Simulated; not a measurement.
# V2CF2 MXene bilayer (AA) in a perpendicular field

Aim: how the V2CF2 MXene bilayer (AA) screens a field along its normal, and what the field does to its bands. A positive field points along +c.

Calculated with an electronic-structure code; plane-wave DFT, r2SCAN-D4, built-in PAW, in the first sound run; inputs show where later runs differ.

**1. Set-up**

The cell holds 10 atoms: 4 F, 4 V and 2 C. Cell: a = 3.012 Å, b = 3.012 Å, c = 52.956 Å, α = 90.0°, β = 90.0°, γ = 120.0°. Regions: layer 1: V2CF2 MXene, 5 atoms (2 F, 2 V and 1 C); layer 2: V2CF2 MXene, 5 atoms (2 F, 2 V and 1 C). Vacuum lies along c.

Structure file:

```cif
data_structure
_symmetry_space_group_name_H-M 'P 1'
_symmetry_Int_Tables_number 1
_cell_length_a 3.0122
_cell_length_b 3.0122
_cell_length_c 52.9560
_cell_angle_alpha 90.000
_cell_angle_beta 90.000
_cell_angle_gamma 120.000
_cell_volume 416.10
loop_
_atom_site_label
_atom_site_type_symbol
_atom_site_fract_x
_atom_site_fract_y
_atom_site_fract_z
_atom_site_occupancy
F1 F 0.33333 0.66667 0.39656 1
V2 V 0.66667 0.33333 0.41309 1
C3 C 0.00000 0.00000 0.43553 1
V4 V 0.33333 0.66667 0.45797 1
F5 F 0.66667 0.33333 0.47451 1
F6 F 0.33333 0.66667 0.52549 1
V7 V 0.66667 0.33333 0.54203 1
C8 C 0.00000 0.00000 0.56447 1
V9 V 0.33333 0.66667 0.58691 1
F10 F 0.66667 0.33333 0.60344 1
```

**2. Relaxation**

The starting cell is a guess, so the in-plane lattice and the atoms are relaxed first, with the slab cut off from its images along the normal.

The input, input.yaml:

```yaml
crystal:
  lattice:
    - [3.012152, 0.0, 0.0]
    - [-1.506076, 2.6086001521, 0.0]
    - [0.0, 0.0, 52.9559581165]
  atoms:
    - { symbol: F, position: [0.3333333333, 0.6666666667, 0.3965559447] }
    - { symbol: V, position: [0.6666666667, 0.3333333333, 0.4130880713], spin: 2.0 }
    - { symbol: C, position: [0.0, 0.0, 0.4355315313] }
    - { symbol: V, position: [0.3333333333, 0.6666666667, 0.4579749913], spin: 2.0 }
    - { symbol: F, position: [0.6666666667, 0.3333333333, 0.4745071178] }
    - { symbol: F, position: [0.3333333333, 0.6666666667, 0.5254928822] }
    - { symbol: V, position: [0.6666666667, 0.3333333333, 0.5420250087], spin: -2.0 }
    - { symbol: C, position: [0.0, 0.0, 0.5644684687] }
    - { symbol: V, position: [0.3333333333, 0.6666666667, 0.5869119287], spin: -2.0 }
    - { symbol: F, position: [0.6666666667, 0.3333333333, 0.6034440553] }
  periodic: [true, true, false]
magnetization:
  spin_polarized: true
kpoints:
  mp_grid: { grid: [12, 12, 1] }
hamiltonian:
  xc: r2scan
  dispersion: d4
scf:
  occupations: { method: fermi_dirac, width: 0.05 }
  convergence: { dr2_threshold: 1.0e-09 }
relax:
  f_tol: 0.004
  max_steps: 90
  cell: {}
output:
  write_potential: true
  write_density: true
  volumetric_format: npy
```

Launch:

```bash
$ dft run input.yaml --threads 8 --pin off --max-ram 12288MiB --backend cpu --events-out ev --progress --plain --runs-dir out
```

Numbers of over 12 decimals in the logs are rounded to 6 here.

The log of the run:

```text
Warning: relax.cell: scf.convergence.dr2_threshold = 1e-9 eV is looser than the 2.27711495904e-10 eV advised for a relaxation that steers and ends on the stress (1e-10 eV for each atom of the cell: 10, times the square of relax.cell.stress_2d_tol = 0.05 N/m over 21.0 Å (the atoms' height at the walk's start and 5 Å past either face), 2.386e-2 GPa, over a crystal's default 0.05). What an SCF threshold leaves in a stress goes as its square root, and in the free energy as the threshold itself, and one threshold admits the most on a small cell: [figures from the program's tests cut] Set scf.convergence.dr2_threshold to 2.27711495904e-10 eV or tighter. [rest of the remark cut]
Engine: dft, x86_64-unknown-linux-gnu
Pseudopotentials: kind: paw
Pseudopotential: F, paw, valence charge 7, recommended cutoff 500 eV (meta_gga), F.paw
Pseudopotential: V, paw, valence charge 13, recommended cutoff 500 eV (meta_gga), V.paw
Pseudopotential: C, paw, valence charge 4, recommended cutoff 500 eV (meta_gga), C.paw
Functional definition: r2SCAN
  parameter k0 = 0.174
  parameter k1 = 0.065
  parameter a1 = 4.9479
  exchange = r2scan_x(k0 = k0, k1 = k1, a1 = a1)
  correlation = r2scan_c
Crystal: 10 atoms, lattice volume = 416.101 Å³
Basis set: ecut = 500 eV, 10741 PW (Γ), exchange–correlation on 96×96×1600 points (64 copies of the dense FFT grid, shifted against one another)
Bands: 58, of which v1, the nominal top of the filled ones, is band 44 counted from 1 (43 counted from 0)
Symmetry: 6 space group operations
Space group: P3m1 (ITA 156), of the structure as read, at distance tolerance 7.5e-5 Å
Magnetic group: BNS 164.87 (UNI 1317), of the structure as read, at distance tolerance 7.5e-5 Å
k-points: 19 of 144 (time reversal used)
Non-local potential: F, projectors of the file, l = 0: 2, l = 1: 2, l = 2: 1
Non-local potential: V, projectors of the file, l = 0: 3, l = 1: 2, l = 2: 3, l = 3: 1
Non-local potential: C, projectors of the file, l = 0: 2, l = 1: 2, l = 2: 1
PAW form: soft (Blöchl's): semilocal exchange-correlation on the pseudo side does not see the compensation charge
PAW frozen core: F, regenerated for the run's functional (the file was generated under x = pbe(κ = 0.804, μ = 0.219515), c = pbe(β = 0.066725))
PAW frozen core: V, regenerated for the run's functional (the file was generated under x = pbe(κ = 0.804, μ = 0.219515), c = pbe(β = 0.066725))
PAW frozen core: C, regenerated for the run's functional (the file was generated under x = pbe(κ = 0.804, μ = 0.219515), c = pbe(β = 0.066725))
PAW one-centre angular grid: F, 302 points (default); XC on 160 Gauss nodes
PAW one-centre angular grid: V, 590 points (default); XC on 160 Gauss nodes
PAW one-centre angular grid: C, 302 points (default); XC on 239 of its mesh's 2573 points in the sphere
Initial density: superposition of atomic densities (neutral atoms: chi_scale 0, normalization atom)
Starting moments: Σ|m| = 8 μB on 4 of 10 sites
Starting magnetic order: antiferromagnet; an inversion exchanges its spin sublattices: spin-degenerate at every k-point
Initial wavefunctions: pseudopotential atomic-orbital guess
Functional: x = r2scan, c = r2scan; τ floored in thin density (d = 2e-4 eV/Å³)
SCF iter   1: F=—  HF=-15424.123171 eV  |F-HF|=—  |Δ(HF+E_count)|=         —  Δρ=4.16e-2 (↑4.16e-2 ↓4.16e-2)  dr2=4.18e1  dr2_τ=6.68e-1  dr2_m=7.11e-1  M=0.000 μB ∫|m|=6.223 μB  β_m=0.30  ethr=3.10e-3  ⟨swp⟩=10.7  Hψ=13534  notcnv=0  defer=14
Mixer restart at iter 1: flushing history
preconditioner: auto → LDOS  [metal: Δε(μ)=0.055 eV  Ē_g=10.335 eV  σ=0.050 eV  W_gap=0.25  n_scr=34 (ndim 8)  ℏωp=12.6 eV  f_vac=0.734  D(μ)=7.91/eV (n_scr^D=30)]
spin=Collinear: LDOS preconditioning applied to the charge; magnetization (m = ρ↑ − ρ↓) channel mixes plain (no charge-response kernel on spin).
SCF iter   2: F=—  HF=-15417.685577 eV  |F-HF|=—  |Δ(HF+E_count)|=    6.44e0  Δρ=2.54e-2 (↑2.54e-2 ↓2.53e-2)  dr2=1.61e1  dr2_τ=7.98e-2  dr2_m=2.44e-1  M=0.000 μB ∫|m|=6.599 μB  β_m=0.30  ethr=3.10e-3  ⟨swp⟩=4.3  Hψ=5152  notcnv=0  defer=72  κ⁻¹=1.0e0(r=1)
SCF iter   3: F=—  HF=-15414.404357 eV  |F-HF|=—  |Δ(HF+E_count)|=    3.28e0  Δρ=7.18e-3 (↑7.18e-3 ↓7.17e-3)  dr2=2.74e-1  dr2_τ=1.33e-2  dr2_m=7.53e-2  M=-0.000 μB ∫|m|=7.064 μB  β_m=0.30  ethr=3.10e-3  ⟨swp⟩=4.8  Hψ=5954  notcnv=0  defer=80  κ⁻¹=4.4e-2(r=2)
SCF iter   4: F=—  HF=-15414.659674 eV  |F-HF|=—  |Δ(HF+E_count)|=         —  Δρ=8.66e-3 (↑8.66e-3 ↓8.65e-3)  dr2=1.22e-1  dr2_τ=1.01e-2  dr2_m=2.26e-1  M=-0.000 μB ∫|m|=7.851 μB  β_m=1.00  ethr=3.11e-4  ⟨swp⟩=3.5  Hψ=4622  notcnv=0  defer=93  κ⁻¹=4.4e-2(r=2)
SCF iter   5: F=—  HF=-15414.888802 eV  |F-HF|=—  |Δ(HF+E_count)|=   2.29e-1  Δρ=2.86e-3 (↑2.86e-3 ↓2.85e-3)  dr2=5.16e-2  dr2_τ=1.33e-3  dr2_m=1.54e-2  M=-0.001 μB ∫|m|=8.180 μB  β_m=0.30  ethr=5.68e-5  ⟨swp⟩=5.9  Hψ=6220  notcnv=0  defer=97  κ⁻¹=4.4e-2(r=2)
SCF iter   6: F=—  HF=-15414.884245 eV  |F-HF|=—  |Δ(HF+E_count)|=   4.56e-3  Δρ=2.65e-3 (↑2.65e-3 ↓2.65e-3)  dr2=1.98e-2  dr2_τ=5.95e-4  dr2_m=2.16e-2  M=-0.000 μB ∫|m|=8.320 μB  β_m=0.30  ethr=5.68e-5  ⟨swp⟩=2.7  Hψ=3192  notcnv=0  defer=90  κ⁻¹=4.0e-4(r=3)
SCF iter   7: F=—  HF=-15414.889890 eV  |F-HF|=—  |Δ(HF+E_count)|=   5.65e-3  Δρ=1.95e-3 (↑1.95e-3 ↓1.95e-3)  dr2=2.34e-3  dr2_τ=2.40e-4  dr2_m=1.41e-2  M=0.000 μB ∫|m|=8.456 μB  β_m=0.30  ethr=2.25e-5  ⟨swp⟩=3.1  Hψ=4632  notcnv=0  defer=92  κ⁻¹=8.3e-5(r=4)
SCF iter   8: F=—  HF=-15414.891573 eV  |F-HF|=—  |Δ(HF+E_count)|=   1.68e-3  Δρ=1.00e-3 (↑1.00e-3 ↓1.00e-3)  dr2=1.96e-3  dr2_τ=1.46e-4  dr2_m=3.29e-3  M=-0.000 μB ∫|m|=8.498 μB  β_m=0.30  ethr=2.66e-6  ⟨swp⟩=3.3  Hψ=5498  notcnv=0  defer=96  κ⁻¹=1.5e-5(r=5)
SCF iter   9: F=—  HF=-15414.893227 eV  |F-HF|=—  |Δ(HF+E_count)|=   1.65e-3  Δρ=2.18e-4 (↑2.16e-4 ↓2.18e-4)  dr2=2.23e-4  dr2_τ=7.55e-6  dr2_m=1.37e-4  M=-0.000 μB ∫|m|=8.582 μB  β_m=0.30  ethr=2.23e-6  ⟨swp⟩=3.0  Hψ=4709  notcnv=0  defer=96  κ⁻¹=1.0e-5(r=6)
SCF iter  10: F=—  HF=-15414.893585 eV  |F-HF|=—  |Δ(HF+E_count)|=   3.58e-4  Δρ=1.69e-4 (↑1.69e-4 ↓1.69e-4)  dr2=3.69e-5  dr2_τ=2.60e-6  dr2_m=9.18e-5  M=-0.000 μB ∫|m|=8.593 μB  β_m=0.30  ethr=2.53e-7  ⟨swp⟩=3.1  Hψ=4209  notcnv=0  defer=96  κ⁻¹=1.5e-6(r=7)
SCF iter  11: F=—  HF=-15414.893717 eV  |F-HF|=—  |Δ(HF+E_count)|=   1.32e-4  Δρ=6.78e-5 (↑6.78e-5 ↓6.75e-5)  dr2=1.80e-5  dr2_τ=5.94e-7  dr2_m=1.09e-5  M=0.000 μB ∫|m|=8.611 μB  β_m=0.30  ethr=4.19e-8  ⟨swp⟩=3.2  Hψ=4906  notcnv=0  defer=96  κ⁻¹=2.7e-7(r=8)
[...]
SCF iter   4: F=—  HF=-15418.428619 eV  |F-HF|=—  |Δ(HF+E_count)|=   3.01e-6  Δρ=9.08e-6 (↑9.04e-6 ↓9.08e-6)  dr2=7.78e-7  dr2_τ=3.16e-8  dr2_m=1.07e-8  M=0.001 μB ∫|m|=5.035 μB  β_m=1.00  ethr=1.94e-9  ⟨swp⟩=3.6  Hψ=4684  notcnv=0  κ⁻¹=5.2e-3(r=3)
SCF iter   5: F=—  HF=-15418.428619 eV  |F-HF|=—  |Δ(HF+E_count)|=   2.69e-7  Δρ=3.08e-6 (↑3.08e-6 ↓3.00e-6)  dr2=7.66e-8  dr2_τ=3.11e-9  dr2_m=2.00e-8  M=0.001 μB ∫|m|=5.035 μB  β_m=1.00  ethr=8.84e-10  ⟨swp⟩=2.4  Hψ=3852  notcnv=0  κ⁻¹=2.4e-3(r=4)
SCF iter   6: F=—  HF=-15418.428619 eV  |F-HF|=—  |Δ(HF+E_count)|=   7.31e-8  Δρ=1.56e-6 (↑1.56e-6 ↓1.56e-6)  dr2=3.07e-8  dr2_τ=9.10e-10  dr2_m=4.32e-10  M=0.001 μB ∫|m|=5.036 μB  β_m=1.00  ethr=8.71e-11  ⟨swp⟩=3.0  Hψ=4918  notcnv=0  κ⁻¹=1.6e-3(r=5)
SCF iter   7: F=—  HF=-15418.428619 eV  |F-HF|=—  |Δ(HF+E_count)|=   5.37e-8  Δρ=6.90e-7 (↑6.90e-7 ↓6.72e-7)  dr2=3.01e-9  dr2_τ=9.95e-11  dr2_m=1.74e-10  M=0.001 μB ∫|m|=5.036 μB  β_m=1.00  ethr=3.49e-11  ⟨swp⟩=3.3  Hψ=4219  notcnv=0  κ⁻¹=1.2e-4(r=6)
SCF iter   8: F=—  HF=-15418.428619 eV  |F-HF|=—  |Δ(HF+E_count)|=   3.30e-8  Δρ=3.18e-7 (↑3.18e-7 ↓3.18e-7)  dr2=5.83e-10  dr2_τ=2.00e-11  dr2_m=1.68e-11  M=0.001 μB ∫|m|=5.036 μB  β_m=1.00  ethr=3.42e-12  ⟨swp⟩=3.1  Hψ=4718  notcnv=0  κ⁻¹=3.7e-5(r=7)
SCF iter   9: F=—  HF=-15418.428619 eV  |F-HF|=—  |Δ(HF+E_count)|=   8.09e-9  Δρ=1.69e-7 (↑1.69e-7 ↓1.68e-7)  dr2=1.20e-10  dr2_τ=7.42e-12  dr2_m=8.42e-12  M=0.001 μB ∫|m|=5.036 μB  β_m=1.00  ethr=1.00e-12  ⟨swp⟩=3.0  Hψ=4332  notcnv=0  κ⁻¹=7.0e-6(r=8)
SCF iter  10: F=-15418.428619 eV  HF=-15418.428619 eV  |F-HF|=3.53e-9  |Δ(HF+E_count)|=   3.82e-9  Δρ=9.89e-8 (↑9.85e-8 ↓9.89e-8)  dr2=6.60e-11  dr2_τ=1.25e-12  dr2_m=2.76e-12  M=0.001 μB ∫|m|=5.036 μB  ethr=1.00e-12  ⟨swp⟩=11.6  Hψ=15087  notcnv=0
the starting moments were not kept: 2 of 4 ended reversed and 2 kept their direction, counting a site from 0.1 of the cell's largest site moment. The largest reversed, site 8 (counted from 0, in the order of the report's site_moments_mub), started with -2.0 μB and closes at +9.5e-1 μB in its sphere.
SCF 10 converged in 10 iterations: F = -15418.428619 eV  dr2 = 6.60e-11
relax step  10: F+E_penalty+E_count = -15418.42861905 eV  Δ(F+E_penalty+E_count) = +2.681e-3 eV  max|allowed force component| = 6.522e-4 eV/Å  Δτ_max = 0.0000 Å  P = +0.015 N/m  Ω = 404.964 Å³  fix = [c, alpha, beta]  reactions: c +0.000 N/m  stress off target by 1.46e-2 N/m on what of the cell is left free  SCF on the basis re-selected at this cell (its energy is not comparable with the rows above)  (10 SCF iters)
basis re-selected at this cell: Δ(F+E_penalty+E_count) = +2.681e-3 eV, ΔP = -0.002 N/m vs the last step (what re-selecting the basis moved, of the pressure what is left beyond the Pulay correction that the steps carried, after the strain that the cell walked since its last selection, with what the two solves' SCF thresholds leave and, on support functions, any second-order correction that the steps lacked; it is no m [...]
WARN: The output density's exchange-correlation potential varies sharply where the density is thin. Do not read a vacuum level from v_tot or v_xc, or from such a field of the output density. On a cell that repeats whose density bears no net charge and no dipole along the vacuum's axis use v_es (v_loc + v_h of the components); under efield.dipole_correction with no amplitude use v_es + v_field, which holds any externa [...]
SCF converged after 10 iterations
Stability not checked: this state was not tested for a lower state beside it, because the mixer in use, unlike msr1, does not test its closes by its own steps (another_mixer; see scf.mixing.algorithm and scf.lower_state_search)
Magnetization: 0.0007 μB (44.0004 up, 43.9996 down)
Absolute magnetization: 5.0357 μB (∫|ρ↑−ρ↓|, with the PAW one-centre terms)
Spin contamination: 1.5443 ħ² per cell (⟨S²⟩ above its minimum at these occupations)
Per-site moments (μB) at R_I (Å): [(0.027598, 0.874127), (0.950071, 0.831743), (-7.321610184774726e-5, 0.831743), (-0.949928, 0.831752), (-0.027378, 0.872985), (-0.027378, 0.872985), (-0.949927, 0.831752), (-7.320486092719036e-5, 0.831743), (0.950071, 0.831743), (0.027598, 0.874127)]
Free energy (F): -15418.428619 eV
Harris-Foulkes:  -15418.428619 eV  (|F-HF|=3.53e-9)
Internal energy: -15418.386479 eV  (E = F + TS)
E sigma→0 (E₀):  -15418.407549 eV
Entropy (-TS):   -0.042140 eV (-4.214 meV/atom)
Fermi energy:    -5.364632 eV
--- Per-component energies (eV) ---
  E_band       = -2472.466373
  E_kinetic    = 2363.038640
  E_local      = -817987.837614  (includes V_loc(G=0)·N_el)
  E_nonlocal   = 163.660171
  E_hartree    = 407672.463225
  E_xc         = -921.357042
  E_vxc        = -1336.088999  (∫ρ·V_xc dr)
  E_paw        = -5499.952186  (= ΣΔE_a)
  E_vpaw       = -1110.205830  (= ΣTr[D̂ρ^β])
  E_aug_tail   = 0.004803  (compensation charges beyond the density's cutoff)
  E_vtau       = 90.035853  (kinetic-family band-sum trace: ∫τ·v_τ [+ j·A + Jᵃ·Aᵃ] dr)
  E_ewald      = 398793.495317
  E_disp       = -0.663556  (pairwise vdW)
  E_core_change = -1.238237  (= ΣΔE_core)
  E_smearing   = -0.042140  (= −TS)
  E_closure    = 0.000000  (closes the sum)
  Σ components = -15418.428619   (vs F -15418.428619, Δ=0.00e0)
--- Forces (eV/Å), atoms counted from 1 ---
  atom   1  F      0.00000000     0.00000000    -0.00027098
  atom   2  V     -0.00000000    -0.00000000     0.00065226
  atom   3  C      0.00000000     0.00000000    -0.00031306
  atom   4  V      0.00000000     0.00000000     0.00011363
  atom   5  F     -0.00000000    -0.00000000    -0.00036130
  atom   6  F      0.00000000     0.00000000     0.00036075
  atom   7  V     -0.00000000    -0.00000000    -0.00011590
  atom   8  C     -0.00000000    -0.00000000     0.00031415
  atom   9  V      0.00000000     0.00000000    -0.00065023
  atom  10  F     -0.00000000    -0.00000000     0.00027122
  max |Σ_I F_I| component: 5.45e-7 eV/Å
--- 2D stress c σ (N/m, compression-positive) ---
        0.014586       0.000000      -0.000000
        0.000000       0.014586       0.000000
       -0.000000       0.000000       0.000000
  P = ½ c Tr σ = 0.0146 N/m
--- Band table (eV; the first three rows and the last of 38) ---
  k-point 0 ↑: bands = [... 40 lower, -6.5926, -6.5926, -6.5907, -6.5907, -5.7835, -5.7736, -4.3540, -4.3540, ... 10 higher]
  k-point 1 ↑: bands = [... 40 lower, -6.6390, -6.6368, -6.4683, -6.4662, -5.7407, -5.7319, -4.3689, -4.3516, ... 10 higher]
  k-point 2 ↑: bands = [... 40 lower, -6.8542, -6.8439, -6.1602, -6.1581, -5.6012, -5.5926, -4.3293, -4.2868, ... 10 higher]
  k-point 18 ↓: bands = [... 40 lower, -5.9246, -5.9054, -5.6260, -5.6260, -5.2828, -5.2828, -3.7265, -3.7265, ... 10 higher]
  the weakly bound empty levels are not read free of the cell's end (no_gap_told)
--- Relaxed structure (9 steps of the walk, 9 accepted, 1 SCFs on fresh bases) ---
  F+E_penalty+E_count = -15418.42861905 eV   max|allowed force component| = 6.522e-4 eV/Å   (the final SCF, on the basis selected at the relaxed cell)
  cell:  # Å, volume = 404.9642 Å³
    - [2.971567, 0, 0]
    - [-1.485784, 2.573453, 0]
    - [0, 0, 52.9559581165]
  atoms:
    - { symbol: F, position: [0.333333, 0.666667, 0.391094] }
    - { symbol: V, position: [0.666667, 0.333333, 0.414583] }
    - { symbol: C, position: [-1.2285433866547233e-18, 0, 0.434587] }
    - { symbol: V, position: [0.333333, 0.666667, 0.454593] }
    - { symbol: F, position: [0.666667, 0.333333, 0.477992] }
    - { symbol: F, position: [0.333333, 0.666667, 0.522008] }
    - { symbol: V, position: [0.666667, 0.333333, 0.545407] }
    - { symbol: C, position: [1.228542517873644e-18, 0, 0.565413] }
    - { symbol: V, position: [0.333333, 0.666667, 0.585417] }
    - { symbol: F, position: [0.666667, 0.333333, 0.608906] }
```

It took 8.9 min on 8 threads of Intel Xeon Platinum 8559C (Emerald Rapids), shared host; peak memory 3.9 GiB; 67 min of CPU time.

Step by step:

```csv
step,energy less that of the first step (eV),largest force component (eV/Å),volume (Å³)
1,0.0000,3.8165,416.10
2,-1.7959,2.7161,418.99
3,-3.1351,0.7816,409.86
4,-3.4361,0.9181,408.91
5,-3.5013,0.2924,409.32
6,-3.5341,0.0845,406.67
7,-3.5373,0.0135,405.06
8,-3.5375,0.0031,404.91
9,-3.5375,0.0006,404.96
10*,-3.5349,0.0007,404.96
```

Relaxation steps marked * repeat the geometry before them on a plane-wave basis chosen anew for their cell, so energy and pressure can jump there.

Forces are held to the 6 operations that the run works with; a distortion that breaks them can't arise in this run.

| cell as run | before | after | change |
| --- | --- | --- | --- |
| a (Å) | 3.012 | 2.972 | -1.3 % |
| b (Å) | 3.012 | 2.972 | -1.3 % |

The atoms that moved most (Å, along periodic axes as changes of fractional coordinates times the final cell, across vacuum about the mean position):

| atom | dx | dy | dz | length |
| --- | --- | --- | --- | --- |
| F1 | 0.000 | 0.000 | -0.289 | 0.289 |
| F10 | 0.000 | 0.000 | 0.289 | 0.289 |
| F5 | 0.000 | 0.000 | 0.185 | 0.185 |
| F6 | 0.000 | 0.000 | -0.185 | 0.185 |
| V7 | 0.000 | 0.000 | 0.179 | 0.179 |
| V4 | 0.000 | 0.000 | -0.179 | 0.179 |
| V9 | 0.000 | 0.000 | -0.079 | 0.079 |
| V2 | 0.000 | 0.000 | 0.079 | 0.079 |

This step gave:

| Property | Result |
| --- | --- |
| energy at zero smearing | -15418.4075 eV |
| total moment | 0 μB |

Site moment by atom:

```
atom  site moment (μB)
  F1             0.028
  V2             0.950
  C3             0.000
  V4            -0.950
  F5            -0.027
  F6            -0.027
  V7            -0.950
  C8             0.000
  V9             0.950
 F10             0.028
```

The lattice constant a goes from 3.012 to 2.972 Å.

[end of part 1 of 4]

[Logs are printed without paths, hosts, clocks, repeated set-up lines and the standing remarks that a program may print on its own settings, such as how far it seeks lower states.]

[Hosts, paths, dates, database ids (printed as entryN), source tags and the programs' standing remarks are cut or masked in the printed files.]

[Maps of the electrostatic potential energy from the program leave out the sawtooth potential of an applied field or a dipole correction, so their vacuum need not be flat; planar profiles and work functions include it.]
